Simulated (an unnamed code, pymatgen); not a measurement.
**LiGaSiSe4: calculated diffraction lines**

Space group I-4 (no. 82), a = 5.6958 Å, c = 10.1273 Å.

```csv
site,atom,x,y,z
8g,Se,0.7816,0.2586,0.1177
2b,Ga,1/2,1/2,0
2c,Si,0,1/2,1/4
2d,Li,1/2,0,1/4
```

A made-up structure: cell and coordinates come from a PBEsol relaxation of a made-up starting structure.

Predict the lines for X-rays of λ = 0.2066 Å, 0° to 6° (lines of intensity 1 or more), with isotropic B of 1 Å² (Se), 0.94 Å² (Ga), 1.45 Å² (Si) and 1.85 Å² (Li).

```tsv
2θ (°)	d (Å)	I	hkl
2.338	5.0636	3.2	002
2.385	4.9645	16.4	101
2.939	4.0275	1.0	110
3.756	3.1521	100.0	112
4.077	2.9040	5.8	103
4.157	2.8479	13.9	200
4.677	2.5318	5.5	004
4.793	2.4703	12.1	121
5.525	2.1435	1.7	114
5.824	2.0333	5.5	213
5.881	2.0138	21.1	220
```

The strongest lines are 112 at 3.76°, 220 at 5.88° and 101 at 2.38°. Calculated with pymatgen: kinematic powder X-ray diffraction, neutral independent atoms without anomalous dispersion, Lorentz-polarisation factor of an unpolarised beam without monochromator. In this Laue class inequivalent planes fall at the same angle; a line is named by one strong member, which may differ between radiations.

Intensity goes as |F|² × multiplicity × Lorentz-polarisation factor, with F = Σ f exp(−B s²) × Σ exp 2πi(hx + ky + lz) over the elements, s = sin θ/λ (f in electrons):

| hkl | s (Å⁻¹) | Se: f·T × phase sum | Ga: f·T × phase sum | Si: f·T × phase sum | Li: f·T × phase sum | abs F | m | LP | I |
| --- | --- | --- | --- | --- | --- | --- | --- | --- | --- |
| 112 | 0.159 | 28.07 × (-0.01+7.80i) | 25.85 × (2.00) | 10.19 × (2.00) | 1.79 × (2.00) | 231.5 | 8 | 1859.3 | 100.0 |
| 200 | 0.176 | 27.17 × (-7.67) | 25.11 × (2.00) | 9.74 × (2.00) | 1.71 × (2.00) | 135.2 | 4 | 1517.4 | 13.9 |
| 220 | 0.248 | 23.57 × (7.33) | 21.90 × (2.00) | 8.11 × (2.00) | 1.45 × (2.00) | 235.8 | 4 | 757.0 | 21.1 |

For 112, |F| is 77 % of what all atoms in phase would give; for 200 it is 47 %.

Predict the lines for neutrons of λ = 1 Å, 2° to 30° (lines of intensity 1 or more), with no thermal factor.

```csv
2θ (°),d (Å),I,hkl
11.334,5.0636,3.8,002
11.561,4.9645,25.1,101
14.263,4.0275,1.7,110
18.254,3.1521,100.0,112
19.829,2.9040,6.7,103
20.223,2.8479,17.1,200
22.780,2.5318,7.3,004
23.355,2.4703,15.9,121
26.979,2.1435,2.7,114
28.470,2.0333,12.3,213
28.753,2.0138,29.6,220
```

The strongest lines are 112 at 18.25°, 220 at 28.75° and 101 at 11.56°. These are simulated lines (pymatgen; kinematic powder neutron diffraction, constant wavelength, bound coherent scattering lengths of natural elements, Lorentz factor 1/(sin² θ cos θ), nuclear scattering alone). In this Laue class inequivalent planes fall at the same angle; a line is named by one strong member, which may differ between radiations.

Scattering powers: Se Z = 34, b = 7.97 fm, Ga Z = 31, b = 7.288 fm, Si Z = 14, b = 4.1491 fm and Li Z = 3, b = -1.9 fm. Li scatters neutrons with a negative length.

Wall times of the underlying runs (LiGaSiSe4), all on 4 threads of Arm Neoverse V1, shared host:

| program | run | level | atoms | k-mesh | cutoff | wall time |
| --- | --- | --- | --- | --- | --- | --- |
| pymatgen | X-ray powder pattern | – | – | – | – | 1.4 s |
| pymatgen | neutron powder pattern | – | – | – | – | 1.4 s |
| unnamed code | cell relaxation | PBEsol | 7 | 7×7×7 | 420 eV | 87 s |

[Logs are printed without paths, hosts, clocks, repeated set-up lines and the standing remarks that a program may print on its own settings, such as how far it seeks lower states.]

[A formula made up here can match a known compound.]
